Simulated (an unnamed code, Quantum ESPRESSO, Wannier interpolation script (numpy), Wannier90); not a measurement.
# free-standing square Rh monolayer, spacing 2.904 A: intrinsic Hall effects, part 2 of 3

Wanted: a Wannier model of free-standing square Rh monolayer, spacing 2.904 A with spin–orbit coupling, checked against the run, and its Hall response.

Quantum ESPRESSO and Wannier90; PBE, plane waves, spinors with spin–orbit coupling; Wannier interpolation.

So far. Step 2 (The state with spin–orbit coupling): The run ends ferromagnetic, in the typed pattern.

### 7. Check of the interpolation

Level of this step: PBE plane-wave DFT on spinors with spin-orbit coupling, PseudoDojo norm-conserving fully relativistic potentials; Wannier interpolation (Wannier90).

Before any sum the model is held against the path.

w.win

```
(the same file with)
geninterp = true
```

On the command line:

```sh
OMP_NUM_THREADS=1 postw90.x w > geninterp.out
```

What it wrote:

```text
[excerpt: banners, tables of k-points and intermediate centres left out]
                                    SYSTEM
                                    ------
                              Lattice Vectors (Ang)
                    a_1     2.904000   0.000000   0.000000
                    a_2     0.000000   2.904000   0.000000
                    a_3     0.000000   0.000000  14.000000
                   Unit Cell Volume:     118.06502  (Ang^3)
                        Reciprocal-Space Vectors (Ang^-1)
                    b_1     2.163631   0.000000   0.000000
                    b_2     0.000000   2.163631   0.000000
                    b_3     0.000000   0.000000   0.448799
 *----------------------------------------------------------------------------*
 |   Site       Fractional Coordinate          Cartesian Coordinate (Ang)     |
 +----------------------------------------------------------------------------+
 | rh   1   0.00000   0.00000   0.50000   |    0.00000   0.00000   7.00000    |
 *----------------------------------------------------------------------------*
 *-------------------------------- POSTW90 -----------------------------------*
 |  Number of Wannier Functions               :                18             |
 |  Number of electrons per state             :                 1             |
 |  Scissor shift applied to conduction bands :             0.000             |
 |  Number of valence bands                   :       not defined             |
 |  Fermi energy (eV)                         :             0.000             |
 |  Output verbosity (1=low, 5=high)          :                 1             |
 |  Timing Level (1=low, 5=high)              :                 1             |
 |  Optimisation (0=memory, 3=speed)          :                 3             |
[... cut ...]
 *----------------------------------------------------------------------------*
 *----------------------------------------------------------------------------*
 *------------------------Generic Band Interpolation--------------------------*
 |  Compute Properties at given k-points      :                 T             |
 |  Calculate band gradients                  :                 F             |
 |  Write data into a single file             :                 T             |
 *----------------------------------------------------------------------------*
 *---------------------------------- K-MESH ----------------------------------*
 +----------------------------------------------------------------------------+
 |                    Distance to Nearest-Neighbour Shells                    |
 |                    ------------------------------------                    |
 |          Shell             Distance (Ang^-1)          Multiplicity         |
 |          -----             -----------------          ------------         |
 +----------------------------------------------------------------------------+
 | The b-vectors are chosen automatically                                     |
 | The following shells are used:                       1,  2                 |
 +----------------------------------------------------------------------------+
 |                        Shell   # Nearest-Neighbours                        |
 |                        -----   --------------------                        |
 |                          1               4                                 |
 |                          2               2                                 |
 +----------------------------------------------------------------------------+
 | Completeness relation is fully satisfied [Eq. (B1), PRB 56, 12847 (1997)]  |
 +----------------------------------------------------------------------------+
 |                  b_k Vectors (Ang^-1) and Weights (Ang^2)                  |
 |                  ----------------------------------------                  |
 |            No.         b_k(x)      b_k(y)      b_k(z)        w_b           |
 |            ---        --------------------------------     --------        |
 +----------------------------------------------------------------------------+
 |                           b_k Directions (Ang^-1)                          |
 |                           -----------------------                          |
 |            No.           x           y           z                         |
 |            ---        --------------------------------                     |
 +----------------------------------------------------------------------------+
 Reading restart information from file w.chk :
 written on   at 20:20:50 ... done
 *---------------------------------------------------------------------------*
 |                      Generic Band Interpolation routines                  |
 *---------------------------------------------------------------------------*
 |                                All done.                                  |
 *---------------------------------------------------------------------------*
 All done: postw90 exiting
```

Wannier model against the run's bands. Electronic bands along the path, in eV, zero at the Fermi level; # counts the bands kept:

```csv
point,#6,#7,#8,#9,#10,#11,#12,#13
Γ,-0.98,-0.74,-0.46,-0.36,0.34,0.53,1.02,2.02
halfway,-1.09,-0.86,-0.77,-0.61,-0.14,0.47,0.51,5.70
X,-1.06,-0.70,-0.04,0.14,0.58,2.37,2.51,4.15
halfway,-1.16,-0.72,-0.55,-0.22,0.32,4.36,4.60,4.65
M,-0.82,-0.80,0.36,0.73,1.55,6.55,6.84,6.94
halfway,-1.19,-0.95,-0.61,-0.23,-0.19,0.14,0.82,7.96
Γ,-0.98,-0.74,-0.46,-0.36,0.34,0.53,1.02,2.02
```

The same for DFT:

```csv
point,#6,#7,#8,#9,#10,#11,#12,#13
Γ,-0.98,-0.74,-0.46,-0.36,0.34,0.53,1.02,2.02
X,-1.05,-0.70,-0.04,0.14,0.58,2.27,2.40,4.12
M,-0.82,-0.79,0.36,0.73,1.55,6.09,6.36,6.45
Γ,-0.98,-0.74,-0.46,-0.36,0.34,0.53,1.02,2.02
```

Numbers from this step:

* miss along the path near the Fermi energy, r.m.s.: 0.0068 eV
* miss along the path near the Fermi energy, largest: 0.0317 eV

### 8. Hall conductivity by postw90

postw90 sums the same curvature point by point at zero temperature, here on a coarse mesh as a check of size and sign.

w.win

```
(the same file with)
berry = true
berry_task = ahc
berry_kmesh = 55 55 1
fermi_energy_min = -3.0512
fermi_energy_max = -1.0512
fermi_energy_step = 0.1
```

On the command line:

```sh
OMP_NUM_THREADS=1 mpirun -n 2 postw90.x w > ahc.out
```

What it wrote:

```text
[excerpt: banners, tables of k-points and intermediate centres left out]
                                    SYSTEM
                                    ------
                              Lattice Vectors (Ang)
                    a_1     2.904000   0.000000   0.000000
                    a_2     0.000000   2.904000   0.000000
                    a_3     0.000000   0.000000  14.000000
                   Unit Cell Volume:     118.06502  (Ang^3)
                        Reciprocal-Space Vectors (Ang^-1)
                    b_1     2.163631   0.000000   0.000000
                    b_2     0.000000   2.163631   0.000000
                    b_3     0.000000   0.000000   0.448799
 *----------------------------------------------------------------------------*
 |   Site       Fractional Coordinate          Cartesian Coordinate (Ang)     |
 +----------------------------------------------------------------------------+
 | rh   1   0.00000   0.00000   0.50000   |    0.00000   0.00000   7.00000    |
 *----------------------------------------------------------------------------*
 *-------------------------------- POSTW90 -----------------------------------*
 |  Number of Wannier Functions               :                18             |
 |  Number of electrons per state             :                 1             |
 |  Scissor shift applied to conduction bands :             0.000             |
 |  Number of valence bands                   :       not defined             |
 |  Fermi energy     :      21 steps from   -3.051 to   -1.051 eV             |
 |  Output verbosity (1=low, 5=high)          :                 1             |
 |  Timing Level (1=low, 5=high)              :                 1             |
 |  Optimisation (0=memory, 3=speed)          :                 3             |
[... cut ...]
 ==========    -0.0000     0.0000   391.4534
 Fermi energy (ev):   -2.0512
  Points triggering refinement:    4( 0.13%)
 AHC (S/cm)       x          y          z
 ==========    -0.0000     0.0000   404.8580
 Fermi energy (ev):   -1.9512
  Points triggering refinement:    8( 0.26%)
 AHC (S/cm)       x          y          z
 ==========    -0.0000     0.0000   135.0950
 Fermi energy (ev):   -1.8512
  Points triggering refinement:   12( 0.40%)
 AHC (S/cm)       x          y          z
 ==========    -0.0000     0.0000   833.2222
 Fermi energy (ev):   -1.7512
  Points triggering refinement:    8( 0.26%)
 AHC (S/cm)       x          y          z
 ==========    -0.0000     0.0000   386.0984
 Fermi energy (ev):   -1.6512
  Points triggering refinement:    0( 0.00%)
 AHC (S/cm)       x          y          z
 ==========    -0.0000     0.0000   268.7702
 Fermi energy (ev):   -1.5512
  Points triggering refinement:    0( 0.00%)
 AHC (S/cm)       x          y          z
 ==========    -0.0000     0.0000    78.1561
 Fermi energy (ev):   -1.4512
  Points triggering refinement:    4( 0.13%)
 AHC (S/cm)       x          y          z
 ==========    -0.0000     0.0000   108.5716
 Fermi energy (ev):   -1.3512
  Points triggering refinement:    0( 0.00%)
 AHC (S/cm)       x          y          z
 ==========    -0.0000     0.0000    32.0420
 Fermi energy (ev):   -1.2512
  Points triggering refinement:    0( 0.00%)
 AHC (S/cm)       x          y          z
 ==========    -0.0000     0.0000    25.7082
 Fermi energy (ev):   -1.1512
  Points triggering refinement:    0( 0.00%)
 AHC (S/cm)       x          y          z
 ==========     0.0000     0.0000    22.7049
 Fermi energy (ev):   -1.0512
  Points triggering refinement:    0( 0.00%)
 AHC (S/cm)       x          y          z
 ==========     0.0000     0.0000    19.2049
 All done: postw90 exiting
```

Hardware: 2 MPI ranks.

T = 0 K, mesh [55, 55, 1]. Anomalous Hall conductivity, xy against shift of the Fermi energy, zero at the Fermi energy typed for the model:

```csv
shift of the Fermi energy (eV),"anomalous Hall conductivity, xy (e²/h)"
-1.000,-3.21
-0.900,-4.96
-0.800,-1.79
-0.700,-2.07
-0.600,-0.494
-0.500,-0.577
-0.400,-0.198
-0.300,0.365
-0.200,0.722
-0.100,1.42
0.000,1.46
0.100,0.488
0.200,3.01
0.300,1.40
0.400,0.971
0.500,0.283
0.600,0.392
0.700,0.116
0.800,0.093
0.900,0.082
1.000,0.069
```

The scan is centred on the Fermi energy typed for the model. At zero temperature and on this coarse mesh it is a rough check: at zero shift it gives 1.463 against 0.997 from the script's dense sum, whose Fermi energy is moved by +25 meV.

(Part 2 of 3 ends here.)

[Logs and program files are shortened in this print: banners, set-up blocks, solver, clock and traceback lines can be left out without a mark of their own.]

[Logs are printed without paths, hosts, clocks, repeated set-up lines and the standing remarks that a program may print on its own settings, such as how far it seeks lower states.]

[Hosts, paths, dates, database ids (printed as entryN), source tags and the programs' standing remarks are cut or masked in the printed files.]

[Where a cell is said to come from a database of computed structures, the database is the Materials Project.]

[Lattice constants of own cells that a recipe calls measured were typed without a cited source.]

[This study's Quantum ESPRESSO runs used version 7.5.]
